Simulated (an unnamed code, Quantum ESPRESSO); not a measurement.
# Mode couplings of SnAs (Fm-3m) in a second program, part 2 of 4

Each step names its level of theory.

So far. Step 2 (Relaxing cell and atoms): The largest force is now zero by symmetry and the largest stress component 0.043 GPa. Step 3 (Second program, ground state): With these potentials, mesh and smearing the cell is at -0.94 GPa. The relaxed cell has a = 5.715 Å (conventional setting).

## Step 4: Phonons and couplings with ph.x: Fermi–Dirac smearing of 0.1 eV

Level of this step: DFT PBEsol, scalar-relativistic, plane waves, GBRV ultrasoft pseudopotentials (Quantum ESPRESSO).

ph.x gives each mode's frequency and linewidth; λ of a mode follows from Gaussian double-delta sums over the k mesh, here at four widths.

Contents of ph.in:

```
phonons and couplings
&inputph
   prefix = 'x'
   outdir = './tmp'
   tr2_ph = 1.0d-15
   fildyn = 'x.dyn'
   fildvscf = 'dvscf'
   ldisp = .true.
   nq1 = 2
   nq2 = 2
   nq3 = 2
   electron_phonon = 'simple'
   el_ph_ngauss = 0
   el_ph_sigma = 0.00734986
   el_ph_nsigma = 4
   alpha_mix(1) = 0.5
   amass(1) = 118.71
   amass(2) = 74.9216
/
```

Command:

```
$ OMP_NUM_THREADS=1 mpirun -n 4 ph.x -nk 4 -in ph.in > ph.x.log
```

The program printed:

```text
[banner, memory and clock lines left out]
Program PHONON v.7.5

     ./tmp/x.save/

     IMPORTANT: XC functional enforced from input :
     Exchange-correlation= PBESOL
                           (   1   4  10   8   0   0   0)
     Any further DFT definition will be discarded
     Please, verify this is what you really want

     G-vector sticks info

     Reading collected, re-writing distributed wavefunctions in ./tmp/

     Dynamical matrices for ( 2, 2, 2)  uniform grid of q-points
     (   3 q-points):
       N         xq(1)         xq(2)         xq(3)
       1   0.000000000   0.000000000   0.000000000
       2  -0.353553391  -0.353553391   0.353553391
       3  -0.707106781   0.000000000   0.000000000

     Number and degeneracy of irreps per q-point
       N         xq(1)         xq(2)         xq(3)   N irreps
       1   0.000000000   0.000000000   0.000000000       2
        3   3
       2  -0.353553391  -0.353553391   0.353553391       4
        1   2   1   2
       3  -0.707106781   0.000000000   0.000000000       4
        1   1   2   2

     Saving dvscf to file. Distribute only q points, not irreducible representations.

     Calculation of q =    0.0000000   0.0000000   0.0000000

     phonons and couplings

     bravais-lattice index     =            0
     lattice parameter (alat)  =       7.6366  a.u.
     unit-cell volume          =     314.9122 (a.u.)^3
     number of atoms/cell      =            2
     number of atomic types    =            2
     kinetic-energy cut-off    =      45.0000  Ry
     charge density cut-off    =     360.0000  Ry
     convergence threshold     =      1.0E-15
     beta                      =       0.5000
     number of iterations used =            4
     Exchange-correlation= PBESOL
                           (   1   4  10   8   0   0   0)

     celldm(1)=    7.63663  celldm(2)=    0.00000  celldm(3)=    0.00000
     celldm(4)=    0.00000  celldm(5)=    0.00000  celldm(6)=    0.00000

     crystal axes: (cart. coord. in units of alat)
               a(1) = (  0.0000  0.7071  0.7071 )
               a(2) = (  0.7071  0.0000  0.7071 )
               a(3) = (  0.7071  0.7071  0.0000 )

     reciprocal axes: (cart. coord. in units 2 pi/alat)
               b(1) = ( -0.7071  0.7071  0.7071 )
               b(2) = (  0.7071 -0.7071  0.7071 )
               b(3) = (  0.7071  0.7071 -0.7071 )

     Atoms inside the unit cell:

     Cartesian axes

     site n.  atom      mass           positions (alat units)
        1  Sn    118.7100   tau(    1) = (    0.00000    0.00000    0.00000  )
        2  As     74.9216   tau(    2) = (    0.70711    0.70711    0.70711  )

     Computing dynamical matrix for
                    q = (   0.0000000   0.0000000   0.0000000 )

     49 Sym.Ops. (with q -> -q+G )

     G cutoff =  531.7968  (  36085 G-vectors)     FFT grid: ( 48, 48, 48)
     G cutoff =  265.8984  (  12891 G-vectors)  smooth grid: ( 36, 36, 36)

     number of k points=    47  Fermi-Dirac smearing, width (Ry)=  0.0073

     PseudoPot. # 1 for Sn read from file:
     ./pseudo/Sn.upf
     Pseudo is Ultrasoft + core correction, Zval = 14.0
     Using radial grid of  891 points,  6 beta functions with:
                l(1) =   0
                l(2) =   0
                l(3) =   1
                l(4) =   1
                l(5) =   2
                l(6) =   2
     Q(r) pseudized with  8 coefficients,  rinner =    1.350   1.350   1.350
                                                       1.350   1.350

     PseudoPot. # 2 for As read from file:
     ./pseudo/As.upf
     Pseudo is Ultrasoft + core correction, Zval =  5.0
     Using radial grid of  875 points,  6 beta functions with:
                l(1) =   0
                l(2) =   0
                l(3) =   1
                l(4) =   1
                l(5) =   2
                l(6) =   2
     Q(r) pseudized with  8 coefficients,  rinner =    1.300   1.300   1.300
                                                       1.300   1.300

     Mode symmetry, O_h (m-3m)  point group:

     Atomic displacements:
     There are    2 irreducible representations

     Representation     1      3 modes -  To be done

     Representation     2      3 modes -  To be done

     Alpha used in Ewald sum =   2.8000

     Representation #   1 modes #   1   2   3

     Self-consistent Calculation

     Pert. #  1: Fermi energy shift (Ry) =     6.8932E-26     0.0000E+00
     Pert. #  2: Fermi energy shift (Ry) =     3.7912E-25     8.7770E-37
     Pert. #  3: Fermi energy shift (Ry) =    -4.1359E-25     6.2693E-37

      thresh= 1.000E-02 alpha_mix =  0.500 |ddv_scf|^2 =  3.146E-08

     Pert. #  1: Fermi energy shift (Ry) =    -1.7233E-26     2.4489E-40
     Pert. #  2: Fermi energy shift (Ry) =    -8.6165E-27    -9.7958E-40
     Pert. #  3: Fermi energy shift (Ry) =     1.2925E-25     0.0000E+00

      thresh= 1.774E-05 alpha_mix =  0.500 |ddv_scf|^2 =  4.744E-09

     Pert. #  1: Fermi energy shift (Ry) =     2.3264E-25    -1.5306E-40
     Pert. #  2: Fermi energy shift (Ry) =    -1.7233E-25     3.0612E-41
     Pert. #  3: Fermi energy shift (Ry) =    -2.2403E-25    -3.3673E-40

      thresh= 6.887E-06 alpha_mix =  0.500 |ddv_scf|^2 =  3.460E-10

     Pert. #  1: Fermi energy shift (Ry) =    -6.8932E-26     9.1835E-41
     Pert. #  2: Fermi energy shift (Ry) =    -6.8932E-26     2.4489E-40
     Pert. #  3: Fermi energy shift (Ry) =     2.5849E-26     1.0714E-40

      thresh= 1.860E-06 alpha_mix =  0.500 |ddv_scf|^2 =  9.695E-13

     Pert. #  1: Fermi energy shift (Ry) =     9.4781E-26     2.2959E-41
     Pert. #  2: Fermi energy shift (Ry) =     0.0000E+00    -1.1479E-41
     Pert. #  3: Fermi energy shift (Ry) =     1.7233E-26     2.6785E-41

      thresh= 9.846E-08 alpha_mix =  0.500 |ddv_scf|^2 =  2.928E-14

     Pert. #  1: Fermi energy shift (Ry) =    -2.4988E-25    -1.1479E-41
[...]
thresh= 1.711E-08 alpha_mix =  0.500 |ddv_scf|^2 =  3.646E-16

     End of self-consistent calculation

     Convergence has been achieved

     Representation #   2 modes #   4   5   6

     Self-consistent Calculation

[...]
thresh= 1.000E-02 alpha_mix =  0.500 |ddv_scf|^2 =  1.515E-06

[...]
thresh= 1.231E-04 alpha_mix =  0.500 |ddv_scf|^2 =  1.488E-08

[...]
thresh= 1.220E-05 alpha_mix =  0.500 |ddv_scf|^2 =  8.184E-10

[...]
thresh= 2.861E-06 alpha_mix =  0.500 |ddv_scf|^2 =  5.544E-11

[...]
Pert. #  2: Fermi energy shift (Ry) =    -5.1699E-26    -6.1224E-41
     Pert. #  3: Fermi energy shift (Ry) =    -1.7233E-26     1.5306E-40

[...]
PseudoPot. # 2 for As read from file:
     ./pseudo/As.upf
     Pseudo is Ultrasoft + core correction, Zval =  5.0
     Using radial grid of  875 points,  6 beta functions with:
[...]
Q(r) pseudized with  8 coefficients,  rinner =    1.300   1.300   1.300
                                                       1.300   1.300

     atomic species   valence    mass     pseudopotential
     Sn               14.00   118.71000     Sn( 1.00)
     As                5.00    74.92160     As( 1.00)

     48 Sym. Ops., with inversion, found

   Cartesian axes

     site n.     atom                  positions (alat units)
         1        Sn     tau(   1) = (   0.0000000   0.0000000   0.0000000  )
         2        As     tau(   2) = (   0.7071068   0.7071068   0.7071068  )

     number of k points=   204  Fermi-Dirac smearing, width (Ry)=  0.0073

     Number of k-points >= 100: set verbosity='high' to print them.

     Dense  grid:    36085 G-vectors     FFT dimensions: (  48,  48,  48)

     Smooth grid:    12891 G-vectors     FFT dimensions: (  36,  36,  36)

     The potential is recalculated from file :
     ./tmp/_ph0/x.q_3/x.save/charge-density

     Starting wfcs are   13 atomic +    6 random wfcs

     Band Structure Calculation
     Davidson diagonalization with overlap

     ethr =  5.26E-11,  avg # of iterations = 37.6

     End of band structure calculation

     Number of k-points >= 100: set verbosity='high' to print the bands.

     the Fermi energy is     9.6381 ev

     Writing config to output data dir ./tmp/_ph0/x.q_3/x.save/ :
     XML data file

     phonons and couplings

     bravais-lattice index     =            0
     lattice parameter (alat)  =       7.6366  a.u.
     unit-cell volume          =     314.9122 (a.u.)^3
     number of atoms/cell      =            2
     number of atomic types    =            2
     kinetic-energy cut-off    =      45.0000  Ry
     charge density cut-off    =     360.0000  Ry
     convergence threshold     =      1.0E-15
     beta                      =       0.5000
     number of iterations used =            4
     Exchange-correlation= PBESOL
                           (   1   4  10   8   0   0   0)

     celldm(1)=    7.63663  celldm(2)=    0.00000  celldm(3)=    0.00000
     celldm(4)=    0.00000  celldm(5)=    0.00000  celldm(6)=    0.00000

     crystal axes: (cart. coord. in units of alat)
               a(1) = (  0.0000  0.7071  0.7071 )
               a(2) = (  0.7071  0.0000  0.7071 )
               a(3) = (  0.7071  0.7071  0.0000 )

     reciprocal axes: (cart. coord. in units 2 pi/alat)
               b(1) = ( -0.7071  0.7071  0.7071 )
               b(2) = (  0.7071 -0.7071  0.7071 )
               b(3) = (  0.7071  0.7071 -0.7071 )

     Atoms inside the unit cell:

     Cartesian axes

     site n.  atom      mass           positions (alat units)
        1  Sn    118.7100   tau(    1) = (    0.00000    0.00000    0.00000  )
        2  As     74.9216   tau(    2) = (    0.70711    0.70711    0.70711  )

     Computing dynamical matrix for
                    q = (  -0.7071068   0.0000000   0.0000000 )

     17 Sym.Ops. (with q -> -q+G )

     G cutoff =  531.7968  (  36085 G-vectors)     FFT grid: ( 48, 48, 48)
     G cutoff =  265.8984  (  12891 G-vectors)  smooth grid: ( 36, 36, 36)

     number of k points=   204  Fermi-Dirac smearing, width (Ry)=  0.0073

     PseudoPot. # 1 for Sn read from file:
     ./pseudo/Sn.upf
     Pseudo is Ultrasoft + core correction, Zval = 14.0
     Using radial grid of  891 points,  6 beta functions with:
[...]
l(5) =   2
                l(6) =   2
     Q(r) pseudized with  8 coefficients,  rinner =    1.350   1.350   1.350
                                                       1.350   1.350

     PseudoPot. # 2 for As read from file:
     ./pseudo/As.upf
     Pseudo is Ultrasoft + core correction, Zval =  5.0
     Using radial grid of  875 points,  6 beta functions with:
                l(1) =   0
                l(2) =   0
                l(3) =   1
                l(4) =   1
                l(5) =   2
                l(6) =   2
     Q(r) pseudized with  8 coefficients,  rinner =    1.300   1.300   1.300
                                                       1.300   1.300

     Mode symmetry, D_4h(4/mmm) point group:

     Atomic displacements:
     There are    4 irreducible representations

     Representation     1      1 modes -  To be done

     Representation     2      1 modes -  To be done

     Representation     3      2 modes -  To be done

     Representation     4      2 modes -  To be done

     Alpha used in Ewald sum =   2.8000

     Representation #   1 mode #   1

     Self-consistent Calculation

[...]
End of self-consistent calculation

     Convergence has been achieved

     Representation #   2 mode #   2

     Self-consistent Calculation

[...]
End of self-consistent calculation

     Convergence has been achieved

     Representation #   3 modes #   3   4

     Self-consistent Calculation

[...]
thresh= 6.218E-09 alpha_mix =  0.500 |ddv_scf|^2 =  4.972E-16

     End of self-consistent calculation

     Convergence has been achieved

     Representation #   4 modes #   5   6

     Self-consistent Calculation

      thresh= 1.000E-02 alpha_mix =  0.500 |ddv_scf|^2 =  6.260E-06

      thresh= 2.502E-04 alpha_mix =  0.500 |ddv_scf|^2 =  1.866E-07

      thresh= 4.319E-05 alpha_mix =  0.500 |ddv_scf|^2 =  5.715E-09

      thresh= 7.560E-06 alpha_mix =  0.500 |ddv_scf|^2 =  1.784E-10

      thresh= 1.336E-06 alpha_mix =  0.500 |ddv_scf|^2 =  1.752E-12

      thresh= 1.324E-07 alpha_mix =  0.500 |ddv_scf|^2 =  1.038E-13

      thresh= 3.222E-08 alpha_mix =  0.500 |ddv_scf|^2 =  7.874E-16

     End of self-consistent calculation

     Convergence has been achieved

     Number of q in the star =    3
     List of q in the star:
          1  -0.707106781  -0.000000000   0.000000000
          2   0.000000000  -0.000000000  -0.707106781
          3  -0.000000000  -0.707106781   0.000000000

     Diagonalizing the dynamical matrix

     q = (   -0.707106781   0.000000000   0.000000000 )

 **************************************************************************
     freq (    1) =       1.226579 [THz] =      40.914269 [cm-1]
     freq (    2) =       1.226579 [THz] =      40.914269 [cm-1]
     freq (    3) =       1.775679 [THz] =      59.230276 [cm-1]
     freq (    4) =       3.612429 [THz] =     120.497674 [cm-1]
     freq (    5) =       3.612429 [THz] =     120.497674 [cm-1]
     freq (    6) =       4.683800 [THz] =     156.234738 [cm-1]
 **************************************************************************

     Mode symmetry, D_4h(4/mmm) point group:

     freq (   1-   2) =         40.9  [cm-1]   --> E_u  X_5' M_5'
     freq (   3-   3) =         59.2  [cm-1]   --> A_2u X_4' M_4'
     freq (   4-   5) =        120.5  [cm-1]   --> E_u  X_5' M_5'
     freq (   6-   6) =        156.2  [cm-1]   --> A_2u X_4' M_4'

     Gaussian Broadening:   0.007 Ry, ngauss=   0
     DOS =  6.411454 states/spin/Ry/Unit Cell at Ef=  9.690795 eV
     double delta at Ef =271.627988
[...]
Gaussian Broadening:   0.015 Ry, ngauss=   0
     DOS =  5.176025 states/spin/Ry/Unit Cell at Ef=  9.650953 eV
     double delta at Ef =105.013715
[...]
Gaussian Broadening:   0.022 Ry, ngauss=   0
     DOS =  5.073652 states/spin/Ry/Unit Cell at Ef=  9.620929 eV
     double delta at Ef = 80.780376
[...]
lambda(    5)=  0.2088   gamma=   13.20 GHz
     lambda(    6)=  0.0860   gamma=    9.14 GHz

     Gaussian Broadening:   0.029 Ry, ngauss=   0
     DOS =  5.161918 states/spin/Ry/Unit Cell at Ef=  9.597870 eV
     double delta at Ef = 74.231979
     lambda(    1)=  0.0513   gamma=    0.38 GHz
     lambda(    2)=  0.0513   gamma=    0.38 GHz
     lambda(    3)=  0.0904   gamma=    1.40 GHz
     lambda(    4)=  0.2342   gamma=   15.07 GHz
     lambda(    5)=  0.2342   gamma=   15.07 GHz
     lambda(    6)=  0.1040   gamma=   11.25 GHz
```

This step gave:

```
highest frequency, solved or plainly interpolated : 156.2 cm⁻¹
omega log against width                           : 11.01, 13.3, 13.84, 13.88 meV, at widths 0.1 to 0.4 eV
```

As ph.x prints them, no sum rule imposed; at the zone centre the sum is no linewidth. Double-delta sums:

| q1 | q2 | q3 | star | mode | omega (meV) | lambda_q, sigma 0.1 eV | lambda_q, sigma 0.2 eV | lambda_q, sigma 0.3 eV | lambda_q, sigma 0.4 eV | half width at sigma 0.2 (meV) |
| --- | --- | --- | --- | --- | --- | --- | --- | --- | --- | --- |
| 0 | 0 | 0 | 1 | 1 | -1.252 | 0 | 0 | 0 | 0 | 0 |
| 0 | 0 | 0 | 1 | 2 | -1.252 | 0 | 0 | 0 | 0 | 0 |
| 0 | 0 | 0 | 1 | 3 | -1.252 | 0 | 0 | 0 | 0 | 0 |
| 0 | 0 | 0 | 1 | 4 | 11.2 | 0 | 0 | 0 | 0.0013 | 0 |
| 0 | 0 | 0 | 1 | 5 | 11.2 | 0 | 0 | 0 | 0.0013 | 0 |
| 0 | 0 | 0 | 1 | 6 | 11.2 | 0 | 0 | 0 | 0.0013 | 0 |
| 0 | 0 | 0.5 | 4 | 1 | 13.27 | 0.0353 | 0.0355 | 0.0265 | 0.0219 | 0.007486 |
| 0 | 0 | 0.5 | 4 | 2 | 13.27 | 0.0353 | 0.0355 | 0.0265 | 0.0219 | 0.007486 |
| 0 | 0 | 0.5 | 4 | 3 | 16.58 | 0.0627 | 0.0731 | 0.0591 | 0.0577 | 0.02403 |
| 0 | 0 | 0.5 | 4 | 4 | 16.58 | 0.0627 | 0.0731 | 0.0591 | 0.0577 | 0.02403 |
| 0 | 0 | 0.5 | 4 | 5 | 17.84 | 0.2203 | 0.2248 | 0.1626 | 0.1349 | 0.08548 |
| 0 | 0 | 0.5 | 4 | 6 | 18.87 | 0.0211 | 0.0373 | 0.0525 | 0.0534 | 0.01588 |
| 0 | 0.5 | 0.5 | 3 | 1 | 5.073 | 0.026 | 0.0333 | 0.0386 | 0.0513 | 0.001034 |
| 0 | 0.5 | 0.5 | 3 | 2 | 5.073 | 0.026 | 0.0333 | 0.0386 | 0.0513 | 0.001034 |
| 0 | 0.5 | 0.5 | 3 | 3 | 7.344 | 0.7702 | 0.2575 | 0.1345 | 0.0904 | 0.01658 |
| 0 | 0.5 | 0.5 | 3 | 4 | 14.94 | 0.1526 | 0.1907 | 0.2088 | 0.2342 | 0.05087 |
| 0 | 0.5 | 0.5 | 3 | 5 | 14.94 | 0.1526 | 0.1907 | 0.2088 | 0.2342 | 0.05087 |
| 0 | 0.5 | 0.5 | 3 | 6 | 19.37 | 0.0293 | 0.0656 | 0.086 | 0.104 | 0.02945 |

Mean over the q mesh without its centre; few wavevectors enter, so none of the widths can be taken as converged. The coupling constant λ, lambda by Gaussian width:

| Gaussian width (eV) | coupling constant λ, lambda |
| --- | --- |
| 0.100 | 0.746 |
| 0.200 | 0.604 |
| 0.300 | 0.527 |
| 0.400 | 0.527 |

λ runs from 0.746 at 0.1 eV to 0.527 at 0.4 eV.

(Part 2 of 4 ends here.)

[Logs are printed without paths, hosts, clocks, repeated set-up lines and the standing remarks that a program may print on its own settings, such as how far it seeks lower states.]

[Hosts, paths, dates, database ids (printed as entryN), source tags and the programs' standing remarks are cut or masked in the printed files.]
